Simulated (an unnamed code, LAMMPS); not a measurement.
# Glassy 57SiO2-27Al2O3-16BaO (mol %) (149 atoms) in motion, part 2 of 2

Aim: follow glassy 57SiO2-27Al2O3-16BaO (mol %) (149 atoms) for a short time with forces from DFT, then look at structure and electrons in the last frame.

unnamed code; Kohn-Sham DFT, PBEsol, PAW (set soft_2), plane waves.

The cell: 25 Si, 24 Al, 7 Ba and 93 O. The quench rate of 25 K/ps is orders of magnitude faster than experiment. The starting topology of bonds comes from the classical model. Sampling is at Γ alone, for a cell whose shortest periodic width is 12 Å. The levels lack spin–orbit coupling.

So far. Step 3 (Dynamics at 600 K): Over the second half of 102 fs the temperature averages 622 K, falling from about 666 to 598 K (means over the first and last quarter of that half). The conserved energy stays within 0.085 meV/atom, peak to peak. From first frame to last O has the largest mean square displacement, 0.10 Å² at the end; the farthest move is 0.83 Å. The count of bonds goes from 279 in the first frame to 285 in the last, by one set of cutoffs: 4 pairs passed out of them and 10 came within.

### 4. Structure statistics late in the run

The g(r) is a mean over the second half; what follows it is taken at the last frame.

Density 3.64 g/cm³, 11.62 Å³ an atom.

Mean of 14 frames. g(r), total and by pair (bins of 0.2 Å):

```csv
r (Å),total,O-O,O-Si,O-Al,O-Ba,Si-Si,Si-Al
1.50,0.56,0.00,2.65,0.02,0.00,0.00,0.00
1.70,2.44,0.00,7.99,3.80,0.00,0.00,0.00
1.90,1.18,0.00,0.49,5.36,0.00,0.00,0.00
2.10,0.17,0.00,0.08,0.76,0.00,0.00,0.00
2.30,0.14,0.25,0.03,0.17,0.04,0.00,0.00
2.50,0.84,1.79,0.02,0.16,1.67,0.00,0.19
2.70,1.54,3.26,0.00,0.29,2.37,0.06,0.65
2.90,1.24,1.86,0.23,0.46,2.50,1.71,1.56
3.10,1.11,1.07,0.81,0.59,1.34,2.74,2.80
3.30,1.04,0.73,1.06,0.97,0.81,1.28,2.08
3.50,0.90,0.73,0.92,1.12,0.47,0.24,0.83
3.70,0.94,0.65,1.25,1.10,0.75,0.59,0.56
3.90,1.05,0.60,1.79,1.35,0.77,0.82,0.80
4.10,1.08,0.56,1.64,1.66,0.66,1.34,0.81
4.30,1.03,0.68,1.34,1.47,0.91,0.96,1.25
4.50,1.01,0.94,0.80,1.37,1.17,1.22,1.01
4.70,0.99,1.30,0.68,0.84,1.07,0.87,0.73
4.90,0.96,1.32,0.59,0.74,1.15,0.84,0.66
5.10,1.06,1.46,0.77,0.69,1.39,1.31,0.72
5.30,1.02,1.32,0.90,0.65,0.98,1.09,1.02
5.50,0.92,1.02,0.82,0.73,0.90,0.95,1.09
5.70,0.99,0.88,1.14,0.97,0.84,0.74,1.42
5.90,0.95,0.80,1.04,1.04,1.05,0.94,1.16
```

Bonds by pair of elements; cutoffs follow the first minimum of g(r), held within bounds set by covalent radii, and pairs that aren't listed don't count as bonded:

```csv
pair A-B,cutoff (Å),bonds,mean length (Å),spread (Å),shortest (Å),B about A,A about B
O-Si,2.16,104,1.67,0.083,1.54,1.12,4.16
O-Al,2.38,112,1.87,0.127,1.63,1.20,4.67
O-Ba,3.52,69,2.90,0.25,2.36,0.742,9.86
```

How many atoms have how many bonded neighbours:

```csv
element,mean,2,3,4,5,6,9,10,11
Al,4.67,0,0,10,12,2,0,0,0
Ba,9.86,0,0,0,0,0,2,4,1
O,3.06,17,54,21,1,0,0,0,0
Si,4.16,0,0,22,2,1,0,0,0
```

Bond angles, per cent of each kind in bins of 5°:

```csv
angle (°),O-Al-O,O-Si-O,Ba-O-Si,Al-O-Si,Al-O-Al
65–70,1.0,0.0,0.0,0.0,0.0
70–75,1.4,0.6,0.0,0.0,0.0
75–80,5.7,0.0,2.4,0.0,0.0
80–85,5.2,3.0,9.6,1.3,1.8
85–90,10.0,4.8,12.0,1.3,1.8
90–95,13.8,4.2,10.8,5.3,15.8
95–100,13.3,10.8,10.8,6.7,12.3
100–105,9.5,11.4,7.2,4.0,10.5
105–110,7.1,26.3,10.8,5.3,5.3
110–115,6.7,16.8,9.6,2.7,8.8
115–120,4.3,7.8,6.0,17.3,14.0
120–125,4.8,9.6,4.8,6.7,8.8
125–130,1.9,1.2,3.6,9.3,7.0
130–135,1.4,0.0,3.6,6.7,5.3
135–140,1.9,0.6,3.6,10.7,0.0
140–145,1.0,0.0,2.4,5.3,1.8
145–150,1.4,0.0,2.4,4.0,0.0
150–155,1.0,0.0,0.0,4.0,5.3
155–160,0.5,0.0,0.0,0.0,0.0
160–165,2.9,0.6,0.0,5.3,0.0
165–170,2.9,0.6,0.0,1.3,1.8
170–175,1.9,1.2,0.0,0.0,0.0
175–180,0.5,0.6,0.0,2.7,0.0
```

Bond angles (no mean is given where the spread exceeds 20°):

```csv
angle,count,mean (°),spread (°)
O-Al-O,210,-,-
O-Si-O,167,109,15.1
Ba-O-Si,83,105,17.8
Al-O-Si,75,-,-
Al-O-Al,57,112,18.2
```

Oxygen atoms by the number of network formers (Si, P, Ge, B, Al, As, Ga) bound to them:

```csv
network formers bound to O,O atoms,per cent
0,0,0
1,4,4.3
2,56,60.2
3,32,34.4
4,1,1.1
```

Network units: each former by its oxygen neighbours and how many of them bridge to another former:

```csv
former,O neighbours,bridging O,atoms
Si,4,3,4
Si,4,4,18
Si,5,5,2
Si,6,6,1
Al,4,4,10
Al,5,5,12
Al,6,6,2
```

Bond length by coordination (bonds to H left out):

```csv
element,coordination,atoms,mean bond length (Å)
Al,4,10,1.81
Al,5,12,1.89
Al,6,2,1.98
Ba,9,2,2.87
Ba,10,4,2.90
Ba,11,1,2.91
O,2,17,1.68
O,3,54,1.99
O,4,21,2.27
O,5,1,2.44
Si,4,22,1.65
Si,5,2,1.73
Si,6,1,1.84
```

Rings of the network by King's shortest-path rule, up to 12 atoms, one path for each pair of neighbours; H, halogens, alkali and alkaline-earth atoms are left out, and the last column divides by all other atoms, bonded or not:

```csv
ring size (atoms),rings,per network atom
4,17,0.12
6,31,0.218
8,66,0.465
10,56,0.394
12,27,0.19
```

With the cutoffs above, 50 % of Al atoms have 5, 57 % of Ba atoms have 10, 58 % of O atoms have 3 and 88 % of Si atoms have 4 bonded neighbours. 60 % of the oxygens bridge two formers (Si and Al) and 4 % are non-bridging; 34 % join three; 1 % join four. The commonest Si unit has 4 oxygens, 4 of them shared with other formers (18 of 25 atoms). Rings of 8 atoms are the most common (34 % of those counted); sizes run from 4 to 12, where the search stops.

### 5. Single point at the last frame

The last frame is solved again with fuller output, to read the electronic structure of a thermally displaced geometry.

The input, input.yaml:

```yaml
crystal:
  lattice:
    - [12.0072, 0.0, 0.0]
    - [0.0, 12.0072, 0.0]
    - [0.0, 0.0, 12.0072]
  atoms:
    - { symbol: Si, position: [0.064, 0.82531, 0.23013] }
    - { symbol: Si, position: [0.26527, 0.83021, 0.97863] }
    - { symbol: Si, position: [0.19325, 0.24295, 0.98959] }
    - { symbol: Si, position: [0.99313, 0.23811, 0.61727] }
    - { symbol: Si, position: [0.45403, 0.64924, 0.44831] }
    - { symbol: Si, position: [0.7271, 0.19051, 0.60549] }
    - { symbol: Si, position: [0.50633, 0.54058, 0.67466] }
    - { symbol: Si, position: [0.63185, 0.16973, 0.0879] }
    - { symbol: Si, position: [0.18584, 0.48007, 0.04811] }
    - { symbol: Si, position: [0.30056, 0.33054, 0.50284] }
    - { symbol: Si, position: [0.06971, 0.82937, 0.659] }
    - { symbol: Si, position: [0.71543, 0.80499, 0.02288] }
    - { symbol: Si, position: [0.39147, 0.96458, 0.29218] }
    - { symbol: Si, position: [0.11403, 0.0676, 0.76752] }
    - { symbol: Si, position: [0.77979, 0.1746, 0.85447] }
    - { symbol: Si, position: [0.0891, 0.23894, 0.36741] }
    - { symbol: Si, position: [0.01849, 0.76963, 0.99499] }
    - { symbol: Si, position: [0.19811, 0.03287, 0.11582] }
    - { symbol: Si, position: [0.71266, 0.29281, 0.32343] }
    - { symbol: Si, position: [0.68048, 0.86303, 0.79115] }
    - { symbol: Si, position: [0.61789, 0.94125, 0.21395] }
    - { symbol: Si, position: [0.5445, 0.00129, 0.62917] }
    - { symbol: Si, position: [0.69693, 0.46719, 0.93263] }
    - { symbol: Si, position: [0.93716, 0.57713, 0.49733] }
    - { symbol: Si, position: [0.936, 0.0279, 0.95774] }
    - { symbol: Al, position: [0.71247, 0.69276, 0.67017] }
    - { symbol: Al, position: [0.16284, 0.45305, 0.68756] }
    - { symbol: Al, position: [0.69613, 0.57286, 0.43971] }
    - { symbol: Al, position: [0.44189, 0.28451, 0.93765] }
    - { symbol: Al, position: [0.98843, 0.36611, 0.81458] }
    - { symbol: Al, position: [0.5277, 0.51221, 0.09004] }
    - { symbol: Al, position: [0.33934, 0.5068, 0.83482] }
    [... 111 atom lines left out ...]
    - { symbol: O, position: [0.575, 0.04872, 0.1257] }
    - { symbol: O, position: [0.56519, 0.26813, 0.33658] }
    - { symbol: O, position: [0.03008, 0.2595, 0.48692] }
    - { symbol: O, position: [0.85651, 0.25621, 0.6186] }
    - { symbol: O, position: [0.14346, 0.75855, 0.31682] }
    - { symbol: O, position: [0.47329, 0.22244, 0.79146] }
kpoints:
  mp_grid: { grid: [1, 1, 1] }
hamiltonian:
  xc: pbesol
scf:
  occupations: { method: fixed }
output:
  forces: true
  stress: true
  populations: true
  dos:
    method: { smearing: { sigma: 0.08 } }
    de: 0.1
    projected: { site_lists: { Al: [Al], Ba: [Ba], O: [O], Si: [Si] } }
  eigenvalues: true
  write_density: true
  write_potential: true
  volumetric_format: npy
  elf: true
```

On the command line:

```console
$ dft run input.yaml --threads 4 --pin off --max-ram 8192MiB --backend cpu --events-out ev --progress --plain --runs-dir out
```

Numbers of over 12 decimals in the logs are rounded to 6 here.

Log:

```text
[...]
Crystal: 149 atoms, lattice volume = 1731.112 Å³
Basis set: ecut = 420 eV, 33833 PW (Γ), exchange–correlation on 162×162×162 points (8 copies of the dense FFT grid, shifted against one another)
Bands: 549, of which v1, the nominal top of the filled ones, is band 400 counted from 1 (399 counted from 0)
Symmetry: 1 space group operations
[...]
k-points: 1
[...]
SCF iter   1: F=—  HF=-121499.082413 eV  |F-HF|=—  |Δ(HF+E_count)|=         —  Δρ=1.31e-2  dr2=2.38e0  ethr=1.77e-3  ⟨swp⟩=5.0  Hψ=1991  notcnv=0  defer=146
[...]
SCF iter  10: F=-121498.369166 eV  HF=-121498.369166 eV  |F-HF|=2.39e-8  |Δ(HF+E_count)|=   4.49e-8  Δρ=1.00e-6  dr2=2.17e-8  ethr=1.25e-11  ⟨swp⟩=24.0  Hψ=6131  notcnv=0
SCF 1 converged in 10 iterations: F = -121498.369166 eV  dr2 = 2.17e-8
[...]
SCF converged after 10 iterations
Free energy (F): -121498.369166 eV
[...]
Internal energy: -121498.369166 eV  (E = F + TS)
E sigma→0 (E₀):  -121498.369166 eV
Fermi energy:    6.149166 eV
[...]
--- Forces (eV/Å), atoms counted from 1 ---
  atom   1  Si     3.50064540    -1.33487567    -2.29399629
  atom   2  Si    -2.10870092     0.78707491     2.26323219
  atom   3  Si     0.34309199     2.82680134    -0.66736270
  atom   4  Si    -2.96879899    -1.84565252    -3.33663982
  atom   5  Si    -1.55636548    -2.70707188    -0.45397869
  atom   6  Si     2.45800583    -1.49314454    -2.51968283
  atom   7  Si     1.12391070    -2.79190823     1.43799990
  atom   8  Si     0.21355365    -0.27301341    -0.08048575
  atom   9  Si    -2.50344955    -0.67521276    -0.85899394
  atom  10  Si     0.59316643    -0.46970004    -2.01951223
  atom  11  Si     1.03119606     1.89193022    -1.15690167
  atom  12  Si    -1.41330122     2.33113233     1.70548982
  atom  13  Si    -2.67008683     1.48836890     1.49965010
  atom  14  Si    -3.69334080    -2.18045331    -1.21529723
[...]
atom 148  O      0.25173766     0.50930808     0.57879490
  atom 149  O     -1.69979473     0.35603946     1.02017360
  max |Σ_I F_I| component: 2.95e-5 eV/Å
--- Stress (GPa, compression-positive) ---
        0.737719       0.089866      -0.849429
        0.089871       0.838170       2.138292
       -0.849433       2.138289      -1.991226
  P = ⅓ Tr σ = -0.1384 GPa (-1.384 kbar)
--- Band table (eV) ---
[...]
--- Löwdin populations: 149 sites ---
  site symbol       q [e]
     0     Si      2.3002
     1     Si      2.4101
     2     Si      2.3529
[...]
148      O      6.8289
  spilling = 0.012113 (of n_electrons = 800.000000)
```

The job ended after 46 s (4 threads of Arm Neoverse V2, shared host; peak memory 2.7 GiB).

Read from the output:

| Property | Result |
| --- | --- |
| free energy | -121498.3692 eV |
| free energy per atom | -815.4253 eV/atom |
| SCF cycles | 10 |
| pressure | -0.1384 GPa |
| r.m.s. force component | 1.243 eV/Å |
| longest force | 5.048 eV/Å |
| Fermi energy | 6.149 eV |
| gap (highest filled to lowest empty level) | 3.551 eV |
| spilling of the projection | 0.01211 |

Neighbours are counted within 2.16 Å (O-Si), 2.38 Å (O-Al), 3.52 Å (O-Ba), the cutoffs taken from the dynamics.

Length of the force by element and coordination:

```csv
element,coordination,atoms,mean length of the force (eV/Å),spread,least,most
Al,all,24,1.83,0.824,0.444,3.74
Al,4,10,1.61,0.660,0.444,2.59
Al,5,12,2.05,0.867,0.794,3.74
Al,6,2,1.61,0.942,0.671,2.55
Ba,all,7,0.865,0.435,0.401,1.68
Ba,9,2,0.934,0.363,0.572,1.30
Ba,10,4,0.626,0.198,0.401,0.922
Ba,11,1,1.68,0,1.68,1.68
O,all,93,1.68,0.867,0.209,5.05
O,2,17,1.54,0.752,0.209,3.14
O,3,54,1.74,0.880,0.233,4.88
O,4,21,1.65,0.921,0.26,5.05
O,5,1,1.41,0,1.41,1.41
Si,all,25,2.98,1.14,0.356,4.83
Si,4,22,2.83,1.13,0.356,4.83
Si,5,2,4.25,0.315,3.93,4.56
Si,6,1,3.82,0,3.82,3.82
```

Löwdin charges by element and coordination (they lack the spilled electrons, 0.065 e an atom on average):

```csv
element,coordination,atoms,mean charge (e),spread,least,most
Al,all,24,1.26,0.0392,1.19,1.33
Al,4,10,1.26,0.0464,1.19,1.33
Al,5,12,1.27,0.0351,1.20,1.32
Al,6,2,1.26,0.0071,1.25,1.27
Ba,all,7,1.91,0.0229,1.88,1.94
Ba,9,2,1.91,0.0212,1.89,1.93
Ba,10,4,1.90,0.0161,1.88,1.92
Ba,11,1,1.94,0,1.94,1.94
O,all,93,-0.809,0.0515,-0.981,-0.716
O,2,17,-0.784,0.038,-0.865,-0.722
O,3,54,-0.806,0.0538,-0.981,-0.716
O,4,21,-0.833,0.0437,-0.960,-0.749
O,5,1,-0.862,0,-0.862,-0.862
Si,all,25,1.65,0.0453,1.51,1.71
Si,4,22,1.66,0.0459,1.51,1.71
Si,5,2,1.62,0.016,1.60,1.64
Si,6,1,1.60,0,1.60,1.60
```

States in the cell by windows of 1 eV, zero at the Fermi level; the larger projections on atomic orbitals stand beside the total:

```csv
from (eV),to (eV),total,O p,Si p,O s,Ba p
-18,-17,57.9,0.6,5.3,45.6,0.2
-17,-16,26.9,0.3,2.0,21.9,0.1
-16,-15,2.0,0.0,0.0,1.6,0.0
-15,-12,0.0,0.0,0.0,0.0,0.0
-12,-11,9.3,0.5,0.1,0.1,8.5
-11,-10,32.7,2.3,0.3,0.4,29.2
-10,-9,8.1,5.1,0.4,0.4,0.3
-9,-8,15.8,10.5,0.9,0.9,0.2
-8,-7,26.5,18.5,1.8,1.2,0.2
-7,-6,43.7,32.3,4.5,1.1,0.2
-6,-5,58.2,44.4,5.2,1.9,0.3
-5,-4,71.9,58.2,4.5,2.4,0.4
-4,-3,87.8,76.2,2.7,2.1,0.6
-3,-2,98.4,90.4,1.6,1.3,0.6
-2,-1,96.8,91.2,1.0,0.8,0.5
-1,0,49.8,47.4,0.4,0.3,0.1
0,1,1.0,1.0,0.0,0.0,0.0
1,3,0.0,0.0,0.0,0.0,0.0
3,4,2.0,0.1,0.0,0.6,0.0
4,5,5.7,0.7,0.6,0.8,0.0
```

The curve was stored every 0.10 eV, coarse against its broadening of 0.08 eV, so these counts are rough.

With fixed occupations the program's Fermi level is the highest filled level; weight inside the gap is the broadening of levels at its edges.

Between -26 and -18 eV lie 113 more states.

The levels nearest the highest filled one (over half full), pooled over k-points and spins:

```csv
level less the highest filled one (eV),occupation
-0.338,2
-0.293,2
-0.264,2
-0.180,2
-0.142,2
0,2
3.55,0
4.75,0
4.89,0
4.98,0
5.04,0
5.16,0
```

Electrostatic potential energy in the ac plane at fractional y = 0.230, with atoms of Si and Al and Ba and O within 0.2 Å of it. With pseudopotentials it is smooth inside the atoms' cores, unlike the true potential.

Values in eV, 13 rows by 16 columns, each cell a mean:
```
 11   7 -17 -28 -19 -22  -4  -8   4  10  10  -5   2   7   5   8
 12  10   9   7   4   0   2  -3   7  10  10   2 -15 -11 -19   9
 11  11  12   8  -3  -5   0 -31 -10   6   4  -2  -3   0  -2  10
  6  10  11   6  -7  -5   0   0   1  -5  -3  -4   8  11  11   6
-28   4  11  10   1 -11   8  11   8   5   1 -19  -8 -15  -9 -27
-20   5  10  10  -6 -31   5  12  12  11   4 -20  -9  -4  -1 -17
-27  -1   9   9   7   6  11  12  11  10  10  -1   8  12  12   6
 -8 -25  -7  -3   6  10  10  11   8   6   6 -20   3  12  12  10
 -9 -32 -13   3   7   4   4   9  -2 -14   3  -9   3  10  11   9
  9   6   8   9  -1 -26 -26  -2   9   9   4  -9   6  10  10  10
 10  12  12   9  -3 -28 -28  -3   9   9  -8 -28   7   9   5   7
  7  10   8   7   6   2   2   3  -5  -3 -10   4   9  -3 -21 -12
  6   7 -16 -26   0   8   7 -10 -29   0   0   2   7  -3 -22 -13
```
Columns run along a (12.0 Å; values clipped at the 3rd and 97th percentile), rows up along c (12.0 Å). Atoms in or near the plane, at fractional coordinates: Si at (0.19, 0.99), Si at (0.99, 0.62), Si at (0.09, 0.37), Al at (0.32, 0.74), Ba at (0.37, 0.22), O at (0.51, 0.05), O at (0.70, 0.20), O at (0.33, 0.58), O at (0.47, 0.79).

ELF in the ac plane at fractional y = 0.230, with atoms of Si and Al and Ba and O within 0.2 Å of it. It is the smooth field of the valence electrons, not physical close to the nuclei.

Ten even steps from '0' (0.01) to '9' (0.86), each cell a mean:
```
0256631279889613787411599983013321
0588873389789710122000478852255420
0378863147886325642000023324899972
0135420002432269986200123226988983
0000000000003697588314788734789862
0000000110002898799327999841133310
1211000110000467886226888620111101
1221000012564211221001234224787631
1121000137999720000011342159989951
1121000269758961000001353159989841
7864100158878851000000122235787425
9897300014677520000000146631121148
9898312332122100000002689973000159
8885247887310000035422698984000036
4321179999510000269962379862000002
2211146887211100379996235422343001
2222212331378862269985223224675100
1111100015986797226631488512563100
0000000028940189400015888841110000
0000000016985698200037977971012321
2001332001689862244325888740379997
5003564200012115898852343101799999
5002464211110038857973244421699899
2011221126775227988842589972289997
```
Columns run along a (12.0 Å), rows up along c (12.0 Å). Atoms in or near the plane, at fractional coordinates: Si at (0.19, 0.99), Si at (0.99, 0.62), Si at (0.09, 0.37), Al at (0.32, 0.74), Ba at (0.37, 0.22), O at (0.51, 0.05), O at (0.70, 0.20), O at (0.33, 0.58), O at (0.47, 0.79).

Mean Löwdin charges: Al +1.26, Ba +1.91, O -0.81, Si +1.65 e (they miss 1.2 % of the electrons, so they add up to more than the cell's charge).

Local excerpt of 10 atoms (numbers count through the whole input) about O66, whose charge lies farthest from its element's mean; x, y, z are measured from there.

```csv
atom,x,y,z,distance (Å),bonds,Löwdin charge (e),Fx,Fy,Fz (eV/Å)
O66,0.00,0.00,0.00,0.00,3,-0.98,-0.06,-0.03,0.73
Si25,0.21,-0.66,-1.39,1.55,4,1.66,-0.07,-2.26,-2.18
Ba55,-0.10,2.35,-0.07,2.36,11,1.94,0.36,1.54,0.58
O82,0.62,-2.29,-1.14,2.63,2,-0.75,-1.20,0.79,-0.31
Ba52,-0.51,-0.24,2.59,2.65,10,1.88,-0.37,-0.08,0.13
O120,1.59,-0.22,-2.20,2.72,2,-0.75,0.25,0.53,-1.39
O73,-1.09,-0.39,-2.52,2.77,2,-0.76,2.25,-2.02,0.85
O58,-2.34,1.22,-1.14,2.87,3,-0.80,-2.24,0.30,1.86
O122,2.85,0.86,0.11,2.98,4,-0.75,-0.24,-1.41,1.37
O142,2.22,-1.66,1.13,2.99,3,-0.75,0.90,0.03,-0.01
```

The column of bonds counts only the pairs O-Si within 2.16 Å, O-Al within 2.38 Å, O-Ba within 3.52 Å; other neighbours, such as metal atoms beside each other in a compound, aren't counted, and periodic images can show an atom twice.

### 6. Outcome

```
mean temperature, second half                                : 622 K
temperature swing, second half                               : 38.63 K
slope of the conserved energy against time, by least squares : 0.0348 meV/atom/ps
free energy per atom                                         : -815.4253 eV/atom
pressure                                                     : -0.1384 GPa
r.m.s. force component                                       : 1.243 eV/Å
gap (highest filled to lowest empty level)             : 3.551 eV
wall time of the 2 DFT runs                                  : 28 min
```

What this shows: Over the second half of 102 fs the temperature averages 622 K, falling from about 666 to 598 K (means over the first and last quarter of that half). The conserved energy stays within 0.085 meV/atom, peak to peak. The count of bonds goes from 279 in the first frame to 285 in the last, by one set of cutoffs: 4 pairs passed out of them and 10 came within. The run spans 0.10 ps, too short for its means to be equilibrium values. With the cutoffs above, 50 % of Al atoms have 5, 57 % of Ba atoms have 10, 58 % of O atoms have 3 and 88 % of Si atoms have 4 bonded neighbours. 60 % of the oxygens bridge two formers (Si and Al) and 4 % are non-bridging; 34 % join three; 1 % join four. Filled and empty levels are parted by 3.55 eV (at Γ alone); a semilocal functional tends to put such gaps too low. In a disordered cell it changes from sample to sample, and tail or defect levels can set it.

Caveats: The starting topology of bonds comes from the classical model; in DFT 4 of its 279 bonded pairs passed out of the cutoffs and 10 came within them. The pressure of a single frame lacks the kinetic term, about 0.74 GPa here.

[Logs are printed without paths, hosts, clocks, repeated set-up lines and the standing remarks that a program may print on its own settings, such as how far it seeks lower states.]

[Hosts, paths, dates, database ids (printed as entryN), source tags and the programs' standing remarks are cut or masked in the printed files.]
